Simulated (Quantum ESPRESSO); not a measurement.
# Band extrema and thermoelectric coefficients of LuSb (invented, zincblende type), part 4 of 6

How do electrons and holes move in LuSb (invented, zincblende type)? Find the band edges, their curvature and the transport coefficients against doping.

Quantum ESPRESSO 7.5; DFT PBEsol, scalar-relativistic, plane waves, PseudoDojo stringent norm-conserving pseudopotentials.

So far, gap on the ground-state mesh (eV): step 2 (a first look on a coarse mesh) 1.33; step 3 (relaxation) 1.45. The relaxed cell has a = 6.748 Å (conventional setting).

**5. Bands over the whole zone**

Transport needs the bands over the whole zone. They are solved at fixed density on 18×18×18 points, with empty bands.

The input, nscf.in:

```
&CONTROL
  verbosity = 'high'
  calculation = 'nscf'
  prefix      = 'x'
  outdir      = './tmp'
  pseudo_dir  = './pseudo'
/
&SYSTEM
  nbnd = 32
  ibrav       = 0
  nat         = 2
  ntyp        = 2
  ecutwfc     = 100.0
  occupations = 'fixed'
/
&ELECTRONS
  diago_full_acc = .true.
  diago_thr_init = 1.0d-9
  conv_thr         = 1.0d-12
  mixing_beta      = 0.7
  electron_maxstep = 100
/
ATOMIC_SPECIES
 Lu    174.9668  Lu.upf
 Sb    121.7600  Sb.upf
CELL_PARAMETERS angstrom
     0.000000000    3.374070134    3.374070134
     3.374070134    0.000000000    3.374070134
     3.374070134    3.374070134    0.000000000
ATOMIC_POSITIONS crystal
 Lu     0.000000000   0.000000000   0.000000000
 Sb     0.250000000   0.250000000   0.250000000
K_POINTS automatic
 18 18 18 0 0 0
```

On the command line:

```
$ OMP_NUM_THREADS=1 mpirun -n 4 pw.x -nk 4 -in nscf.in > nscf.out
```

The log of the run:

```text
[banner, memory and clock lines left out]
Program PWSCF v.7.5

     Atomic positions and unit cell read from directory:
     ./tmp/x.save/

     Message from routine setup:
     using ibrav=0 with symmetry is DISCOURAGED, use correct ibrav instead

     G-vector sticks info

     bravais-lattice index     =            0
     lattice parameter (alat)  =       9.0171  a.u.
     unit-cell volume          =     518.4286 (a.u.)^3
     number of atoms/cell      =            2
     number of atomic types    =            2
     number of electrons       =        48.00
     number of Kohn-Sham states=           32
     kinetic-energy cutoff     =     100.0000  Ry
     charge density cutoff     =     400.0000  Ry
     Exchange-correlation= PBESOL
                           (   1   4  10   8   0   0   0)

     celldm(1)=   9.017123  celldm(2)=   0.000000  celldm(3)=   0.000000
     celldm(4)=   0.000000  celldm(5)=   0.000000  celldm(6)=   0.000000

     crystal axes: (cart. coord. in units of alat)
               a(1) = (   0.000000   0.707107   0.707107 )
               a(2) = (   0.707107   0.000000   0.707107 )
               a(3) = (   0.707107   0.707107   0.000000 )

     reciprocal axes: (cart. coord. in units 2 pi/alat)
               b(1) = ( -0.707107  0.707107  0.707107 )
               b(2) = (  0.707107 -0.707107  0.707107 )
               b(3) = (  0.707107  0.707107 -0.707107 )

     PseudoPot. # 1 for Lu read from file:
     ./pseudo/Lu.upf
     Pseudo is Norm-conserving + core correction, Zval = 25.0
     Using radial grid of 2008 points,  8 beta functions with:
                l(1) =   0
                l(2) =   0
                l(3) =   1
                l(4) =   1
                l(5) =   2
                l(6) =   2
                l(7) =   3
                l(8) =   3

     PseudoPot. # 2 for Sb read from file:
     ./pseudo/Sb.upf
     Pseudo is Norm-conserving + core correction, Zval = 23.0
     Using radial grid of 1434 points,  6 beta functions with:
                l(1) =   0
                l(2) =   0
                l(3) =   1
                l(4) =   1
                l(5) =   2
                l(6) =   2

     atomic species   valence    mass     pseudopotential
     Lu               25.00   174.96680     Lu( 1.00)
     Sb               23.00   121.76000     Sb( 1.00)

     24 Sym. Ops. (no inversion) found

   Cartesian axes

     site n.     atom                  positions (alat units)
         1        Lu     tau(   1) = (   0.0000000   0.0000000   0.0000000  )
         2        Sb     tau(   2) = (   0.3535534   0.3535534   0.3535534  )

   Crystallographic axes

     site n.     atom                  positions (cryst. coord.)
         1        Lu     tau(   1) = (  0.0000000  0.0000000  0.0000000  )
         2        Sb     tau(   2) = (  0.2500000  0.2500000  0.2500000  )

     number of k points=   195
                       cart. coord. in units 2pi/alat
        k(    1) = (   0.0000000   0.0000000   0.0000000), wk =   0.0003429
        k(    2) = (   0.0392837   0.0392837  -0.0392837), wk =   0.0027435
        k(    3) = (   0.0785674   0.0785674  -0.0785674), wk =   0.0027435
        k(    4) = (   0.1178511   0.1178511  -0.1178511), wk =   0.0027435
        k(    5) = (   0.1571348   0.1571348  -0.1571348), wk =   0.0027435
        k(    6) = (   0.1964186   0.1964186  -0.1964186), wk =   0.0027435
        [...]

                       cryst. coord.
        k(    1) = (   0.0000000   0.0000000   0.0000000), wk =   0.0003429
        k(    2) = (  -0.0000000  -0.0000000   0.0555556), wk =   0.0027435
        k(    3) = (  -0.0000000  -0.0000000   0.1111111), wk =   0.0027435
        k(    4) = (   0.0000000   0.0000000   0.1666667), wk =   0.0027435
        k(    5) = (  -0.0000000  -0.0000000   0.2222222), wk =   0.0027435
        k(    6) = (  -0.0000000  -0.0000000   0.2777778), wk =   0.0027435
        [...]

     Dense  grid:    70049 G-vectors     FFT dimensions: (  60,  60,  60)

     Dynamical RAM for                 wfc:       4.27 MB

     Dynamical RAM for     wfc (w. buffer):       4.27 MB

     Dynamical RAM for           str. fact:       2.14 MB

     Dynamical RAM for           local pot:       0.00 MB

     Dynamical RAM for          nlocal pot:       6.68 MB

     Dynamical RAM for                qrad:       7.71 MB

     Dynamical RAM for          rho,v,vnew:       8.15 MB

     Dynamical RAM for           G-vectors:       4.54 MB

     Dynamical RAM for          h,s,v(r/c):       0.19 MB

     Dynamical RAM for          <psi|beta>:       0.02 MB

     Dynamical RAM for                 psi:       8.55 MB

     Dynamical RAM for                hpsi:       8.55 MB

     Dynamical RAM for      wfcinit/wfcrot:       8.57 MB

     The potential is recalculated from file :
     ./tmp/x.save/charge-density

     Starting wfcs are   30 randomized atomic wfcs +    2 random wfcs

     Band Structure Calculation
     Davidson diagonalization with overlap

     Computing kpt #:     1  of    49 on this pool

     Computing kpt #:     2  of    49 on this pool

     Computing kpt #:     3  of    49 on this pool

     Computing kpt #:     4  of    49 on this pool

     Computing kpt #:     5  of    49 on this pool

     Computing kpt #:     6  of    49 on this pool

     Computing kpt #:     7  of    49 on this pool

     Computing kpt #:     8  of    49 on this pool

     Computing kpt #:     9  of    49 on this pool

     Computing kpt #:    10  of    49 on this pool

     Computing kpt #:    11  of    49 on this pool

     Computing kpt #:    12  of    49 on this pool

     Computing kpt #:    13  of    49 on this pool

     Computing kpt #:    14  of    49 on this pool

     Computing kpt #:    15  of    49 on this pool

     Computing kpt #:    16  of    49 on this pool

[...]
Computing kpt #:    42  of    49 on this pool

     Computing kpt #:    43  of    49 on this pool

     Computing kpt #:    44  of    49 on this pool

     Computing kpt #:    45  of    49 on this pool

     Computing kpt #:    46  of    49 on this pool

     Computing kpt #:    47  of    49 on this pool

     Computing kpt #:    48  of    49 on this pool

     Computing kpt #:    49  of    49 on this pool

     ethr =  1.00E-09,  avg # of iterations = 24.9

     End of band structure calculation

          k = 0.0000 0.0000 0.0000 (  8801 PWs)   bands (ev):

  -133.7051 -86.7240 -86.7240 -86.7240 -47.8450 -18.7790 -18.7790 -18.7790
   -18.5937 -18.5937 -18.2968 -18.2968 -18.2968  -0.2787   3.5656   3.5656
     3.5656   3.5926   3.5926   3.5926   3.6167   7.6117   7.6117   7.6117
    10.8191  11.2121  11.2121  14.7972  14.7972  14.7972  15.4284  15.4284

          k = 0.0393 0.0393-0.0393 (  8741 PWs)   bands (ev):

  -133.7051 -86.7240 -86.7240 -86.7240 -47.8450 -18.7783 -18.7783 -18.7761
   -18.5937 -18.5937 -18.3004 -18.2976 -18.2976  -0.2593   3.5657   3.5658
     3.5658   3.5923   3.5923   3.5926   3.6168   7.5239   7.6201   7.6201
    10.9465  11.1929  11.1929  14.5500  14.8088  14.8088  15.3705  15.4303

          k = 0.0786 0.0786-0.0786 (  8747 PWs)   bands (ev):

  -133.7051 -86.7240 -86.7240 -86.7240 -47.8450 -18.7763 -18.7763 -18.7676
   -18.5937 -18.5937 -18.3111 -18.2998 -18.2998  -0.2024   3.5660   3.5663
     3.5663   3.5915   3.5915   3.5926   3.6171   7.2990   7.6438   7.6438
    11.1458  11.1458  11.2824  13.9857  14.7659  14.7659  15.2246  15.5080

          k = 0.1179 0.1179-0.1179 (  8762 PWs)   bands (ev):

  -133.7051 -86.7240 -86.7240 -86.7240 -47.8450 -18.7732 -18.7732 -18.7536
   -18.5938 -18.5938 -18.3282 -18.3033 -18.3033  -0.1128   3.5666   3.5671
     3.5671   3.5903   3.5903   3.5926   3.6174   7.0089   7.6782   7.6782
    11.0957  11.0957  11.7263  13.3287  14.5734  14.5734  15.0728  15.7443

     [... levels at further points cut ...]
          k =-0.7071 0.3143-0.0000 (  8760 PWs)   bands (ev):

  -133.7051 -86.7240 -86.7240 -86.7240 -47.8448 -18.7323 -18.7231 -18.6130
   -18.6053 -18.5958 -18.4721 -18.3624 -18.3520   0.7371   3.5724   3.5742
     3.5756   3.5830   3.5863   3.5907   3.5945   6.2787   6.8793   7.8718
     9.7300  11.1455  11.5437  12.2277  13.0432  15.9130  16.2291  16.6096

     highest occupied, lowest unoccupied level (ev):     8.0261    9.4797

     XML data file, pseudopotentials, collected wavefunctions
```

Elapsed: 2 min, on 4 MPI ranks of Arm Neoverse V1, shared host; peak memory 0.09 GiB; 7.9 min of CPU time.

This step gave:

```yaml
gap_on_the_band_mesh: 1.454 eV
```

**6. Bands along a path**

The levels are followed along a path through the zone.

A path through the symmetry points, for the eye.

bands.in, as its differences from nscf.in of step 5:

```diff
@@ -2,3 +2,3 @@
   verbosity = 'high'
-  calculation = 'nscf'
+  calculation = 'bands'
   prefix      = 'x'
@@ -32,3 +32,12 @@
  Sb     0.250000000   0.250000000   0.250000000
-K_POINTS automatic
- 18 18 18 0 0 0
+K_POINTS crystal
+ 50
+   0.000000000  0.000000000  0.000000000 1
+  -0.062500000 -0.062500000  0.000000000 1
+  -0.125000000 -0.125000000  0.000000000 1
+  -0.187500000 -0.187500000  0.000000000 1
+  -0.250000000 -0.250000000  0.000000000 1
+  -0.312500000 -0.312500000  0.000000000 1
+  -0.375000000 -0.375000000  0.000000000 1
+  -0.437500000 -0.437500000  0.000000000 1
+      [... 42 more points cut here ...]
```

On the command line:

```
$ OMP_NUM_THREADS=1 mpirun -n 4 pw.x -nk 4 -in bands.in > bands.out
```

The log of the run:

```text
[banner, memory and clock lines left out]
Program PWSCF v.7.5

     Atomic positions and unit cell read from directory:
     ./tmp/x.save/

     Message from routine setup:
     using ibrav=0 with symmetry is DISCOURAGED, use correct ibrav instead

     G-vector sticks info

     bravais-lattice index     =            0
     lattice parameter (alat)  =       9.0171  a.u.
     unit-cell volume          =     518.4286 (a.u.)^3
     number of atoms/cell      =            2
     number of atomic types    =            2
     number of electrons       =        48.00
     number of Kohn-Sham states=           32
     kinetic-energy cutoff     =     100.0000  Ry
     charge density cutoff     =     400.0000  Ry
     Exchange-correlation= PBESOL
                           (   1   4  10   8   0   0   0)

     celldm(1)=   9.017123  celldm(2)=   0.000000  celldm(3)=   0.000000
     celldm(4)=   0.000000  celldm(5)=   0.000000  celldm(6)=   0.000000

     crystal axes: (cart. coord. in units of alat)
               a(1) = (   0.000000   0.707107   0.707107 )
               a(2) = (   0.707107   0.000000   0.707107 )
               a(3) = (   0.707107   0.707107   0.000000 )

     reciprocal axes: (cart. coord. in units 2 pi/alat)
               b(1) = ( -0.707107  0.707107  0.707107 )
               b(2) = (  0.707107 -0.707107  0.707107 )
               b(3) = (  0.707107  0.707107 -0.707107 )

     PseudoPot. # 1 for Lu read from file:
     ./pseudo/Lu.upf
     Pseudo is Norm-conserving + core correction, Zval = 25.0
     Using radial grid of 2008 points,  8 beta functions with:
                l(1) =   0
                l(2) =   0
                l(3) =   1
                l(4) =   1
                l(5) =   2
                l(6) =   2
                l(7) =   3
                l(8) =   3

     PseudoPot. # 2 for Sb read from file:
     ./pseudo/Sb.upf
     Pseudo is Norm-conserving + core correction, Zval = 23.0
     Using radial grid of 1434 points,  6 beta functions with:
                l(1) =   0
                l(2) =   0
                l(3) =   1
                l(4) =   1
                l(5) =   2
                l(6) =   2

     atomic species   valence    mass     pseudopotential
     Lu               25.00   174.96680     Lu( 1.00)
     Sb               23.00   121.76000     Sb( 1.00)

     24 Sym. Ops. (no inversion) found

   Cartesian axes

     site n.     atom                  positions (alat units)
         1        Lu     tau(   1) = (   0.0000000   0.0000000   0.0000000  )
         2        Sb     tau(   2) = (   0.3535534   0.3535534   0.3535534  )

   Crystallographic axes

     site n.     atom                  positions (cryst. coord.)
         1        Lu     tau(   1) = (  0.0000000  0.0000000  0.0000000  )
         2        Sb     tau(   2) = (  0.2500000  0.2500000  0.2500000  )

     number of k points=    50
                       cart. coord. in units 2pi/alat
        k(    1) = (   0.0000000   0.0000000   0.0000000), wk =   0.0400000
        k(    2) = (   0.0000000   0.0000000  -0.0883883), wk =   0.0400000
        k(    3) = (   0.0000000   0.0000000  -0.1767767), wk =   0.0400000
        k(    4) = (  -0.0000000   0.0000000  -0.2651650), wk =   0.0400000
        k(    5) = (   0.0000000   0.0000000  -0.3535534), wk =   0.0400000
        k(    6) = (   0.0000000  -0.0000000  -0.4419417), wk =   0.0400000
        [...]

                       cryst. coord.
        k(    1) = (   0.0000000   0.0000000   0.0000000), wk =   0.0400000
        k(    2) = (  -0.0625000  -0.0625000   0.0000000), wk =   0.0400000
        k(    3) = (  -0.1250000  -0.1250000   0.0000000), wk =   0.0400000
        k(    4) = (  -0.1875000  -0.1875000   0.0000000), wk =   0.0400000
        k(    5) = (  -0.2500000  -0.2500000   0.0000000), wk =   0.0400000
        k(    6) = (  -0.3125000  -0.3125000   0.0000000), wk =   0.0400000
        [...]

     Dense  grid:    70049 G-vectors     FFT dimensions: (  60,  60,  60)

     Dynamical RAM for                 wfc:       4.27 MB

     Dynamical RAM for     wfc (w. buffer):       4.27 MB

     Dynamical RAM for           str. fact:       2.14 MB

     Dynamical RAM for           local pot:       0.00 MB

     Dynamical RAM for          nlocal pot:       6.68 MB

     Dynamical RAM for                qrad:       7.71 MB

     Dynamical RAM for          rho,v,vnew:       8.15 MB

     Dynamical RAM for           G-vectors:       4.54 MB

     Dynamical RAM for          h,s,v(r/c):       0.19 MB

     Dynamical RAM for          <psi|beta>:       0.02 MB

     Dynamical RAM for                 psi:       8.55 MB

     Dynamical RAM for                hpsi:       8.55 MB

     Dynamical RAM for      wfcinit/wfcrot:       8.57 MB

     The potential is recalculated from file :
     ./tmp/x.save/charge-density

     Starting wfcs are   30 randomized atomic wfcs +    2 random wfcs

     Band Structure Calculation
     Davidson diagonalization with overlap

     Computing kpt #:     1  of    13 on this pool

     Computing kpt #:     2  of    13 on this pool

     Computing kpt #:     3  of    13 on this pool

     Computing kpt #:     4  of    13 on this pool

     Computing kpt #:     5  of    13 on this pool

     Computing kpt #:     6  of    13 on this pool

     Computing kpt #:     7  of    13 on this pool

     Computing kpt #:     8  of    13 on this pool

     Computing kpt #:     9  of    13 on this pool

     Computing kpt #:    10  of    13 on this pool

     Computing kpt #:    11  of    13 on this pool

     Computing kpt #:    12  of    13 on this pool

     Computing kpt #:    13  of    13 on this pool

     ethr =  1.00E-09,  avg # of iterations = 24.3

     End of band structure calculation

          k = 0.0000 0.0000 0.0000 (  8801 PWs)   bands (ev):

  -133.7051 -86.7240 -86.7240 -86.7240 -47.8450 -18.7790 -18.7790 -18.7790
   -18.5937 -18.5937 -18.2968 -18.2968 -18.2968  -0.2787   3.5656   3.5656
     3.5656   3.5926   3.5926   3.5926   3.6167   7.6117   7.6117   7.6117
    10.8191  11.2121  11.2121  14.7972  14.7972  14.7972  15.4284  15.4284

          k = 0.0000 0.0000-0.0884 (  8745 PWs)   bands (ev):

  -133.7051 -86.7240 -86.7240 -86.7240 -47.8450 -18.7771 -18.7771 -18.7755
   -18.5937 -18.5936 -18.3011 -18.2990 -18.2990  -0.2459   3.5658   3.5660
     3.5660   3.5922   3.5922   3.5923   3.6169   7.4751   7.6220   7.6220
    11.0215  11.1335  11.2351  14.6277  14.6277  14.7640  15.1158  15.5468

          k = 0.0000 0.0000-0.1768 (  8773 PWs)   bands (ev):

  -133.7051 -86.7240 -86.7240 -86.7240 -47.8450 -18.7717 -18.7717 -18.7652
   -18.5941 -18.5935 -18.3138 -18.3053 -18.3053  -0.1506   3.5662   3.5669
     3.5669   3.5913   3.5913   3.5915   3.6174   7.1513   7.6531   7.6531
    10.8656  11.3022  11.5993  14.2153  14.2338  14.2338  14.9492  15.8370

          k =-0.0000 0.0000-0.2652 (  8772 PWs)   bands (ev):

  -133.7051 -86.7240 -86.7240 -86.7240 -47.8449 -18.7634 -18.7634 -18.7486
   -18.5947 -18.5933 -18.3339 -18.3151 -18.3151  -0.0021   3.5670   3.5683
     3.5683   3.5899   3.5899   3.5903   3.6175   6.7721   7.7050   7.7050
    10.5322  11.4070  12.3477  13.3361  13.7424  13.7424  15.0839  16.2678

     [... levels at further points cut ...]
          k = 0.0000 0.0000-0.7071 (  8744 PWs)   bands (ev):

  -133.7051 -86.7240 -86.7240 -86.7240 -47.8448 -18.7225 -18.7225 -18.6314
   -18.6140 -18.5927 -18.4492 -18.3618 -18.3618   0.7376   3.5746   3.5746
     3.5834   3.5834   3.5847   3.5852   3.5913   5.7061   8.0261   8.0261
     9.4797  10.4629  11.9307  12.0665  12.0665  15.8888  16.1745  18.0855

     XML data file, pseudopotentials, collected wavefunctions
```

Run time: 32 s. Hardware: 4 MPI ranks; peak memory 0.09 GiB; 2.1 min of CPU time.

Electronic bands along the path, in eV, zero at the Fermi or highest occupied level of the dense run; v1 is the highest filled band, c1 the lowest empty one:

```
    point     v4     v3     v2     v1    c1    c2    c3    c4
        Γ  -4.41  -0.41  -0.41  -0.41  2.79  3.19  3.19  6.77
  halfway  -4.41  -1.61  -0.25  -0.25  2.16  3.51  4.38  5.21
        X  -4.43  -2.32   0.00   0.00  1.45  2.44  3.90  4.04
  halfway  -4.43  -2.22  -0.33  -0.01  1.53  2.67  3.69  4.20
        U  -4.43  -1.94  -0.91  -0.04  1.74  3.08  3.38  4.52
jump to K  -4.43  -1.94  -0.91  -0.04  1.74  3.08  3.38  4.52
  halfway  -4.41  -1.59  -0.53  -0.21  2.76  3.31  3.72  5.08
        Γ  -4.41  -0.41  -0.41  -0.41  2.79  3.19  3.19  6.77
  halfway  -4.41  -1.46  -0.29  -0.29  3.05  3.05  4.13  4.58
        L  -4.42  -2.17  -0.21  -0.21  2.81  3.44  3.44  4.75
  halfway  -4.42  -1.92  -0.84  -0.13  2.25  3.20  3.38  4.77
        W  -4.43  -1.70  -1.21  -0.16  1.71  3.14  3.51  4.21
  halfway  -4.43  -2.11  -0.54  -0.09  1.59  2.82  3.66  4.12
        X  -4.43  -2.32   0.00   0.00  1.45  2.44  3.90  4.04
```

The path shows a direct gap of 1.45 eV (valence top at X, conduction bottom at X).

(Part 4 of 6 ends here.)

[Launcher and loader lines and one remark on files are left out of these logs.]

[Logs are printed without paths, hosts, clocks, repeated set-up lines and the standing remarks that a program may print on its own settings, such as how far it seeks lower states.]

[Hosts, paths, dates, database ids (printed as entryN), source tags and the programs' standing remarks are cut or masked in the printed files.]
